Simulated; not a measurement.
Records of electronic-structure calculations.

### Core levels around O_Si (A centre) in Si (Fd-3m)

The cell holds 64 atoms: 63 Si and 1 O. Its edges and angles: a = 10.940 Å, b = 10.940 Å, c = 10.940 Å, α = 90.0°, β = 90.0°, γ = 90.0°. It derives from Si (space group Fd-3m). Nearest the centre at fractional (0.500, 0.500, 0.500): O57 at 0.96 Å, Si23 at 2.17 Å, Si16 at 2.18 Å, Si38 at 2.55 Å, Si61 at 2.56 Å, Si50 at 3.65 Å, Si42 at 3.66 Å, Si34 at 3.84 Å.

- method: plane-wave PAW DFT, PBE; core-level binding energies by total-energy differences with a full core hole, atom by atom
- program: unnamed code
- settings: cutoff 420 eV, 1×1×1 k-mesh, smearing width 0.01 eV, host energy dense -635.809 eV/atom, host miss at planned k 0.103727 eV/atom, planned k 1x1x1 Gamma-centred, labelled Si_a: 0, O_b: 56, Si_c: 22, Si_d: 37, Si_e: 49, Si_f: 33, PAW set soft 2, cell from the host's, relaxed in a run of its own
- cost: 1 run, 2.4 min in all on 4 threads of Arm Neoverse V2, shared host (the runs of this entry)
- notes: One k-point samples the zone, so gaps and level spacings can miss the band edges. What this leaves open: sampling at the zone centre alone can move energies of charged and open-shell states by tenths of an eV or more in cells of this size; PBE makes the gap too small and tends to spread out bound carriers.
- shift of Si 2p on Si23, 2.2 Å from the centre: +0.76 eV
- shift of Si 2p on Si38, 2.5 Å from the centre: -0.46 eV
- shift of Si 2p on Si34, 3.8 Å from the centre: +0.02 eV
- shift of Si 2p on Si50, 3.6 Å from the centre: +0.01 eV

The largest shift is +0.76 eV, on Si23: a higher binding energy, as for an atom that has lost valence charge or screens less. Total-energy differences hold the final-state screening. The far atom is only some ångströms off, so it stands for the bulk roughly; holes see their images.

[Hosts, paths, dates, database ids (printed as entryN), source tags and the programs' standing remarks are cut or masked in the printed files.]
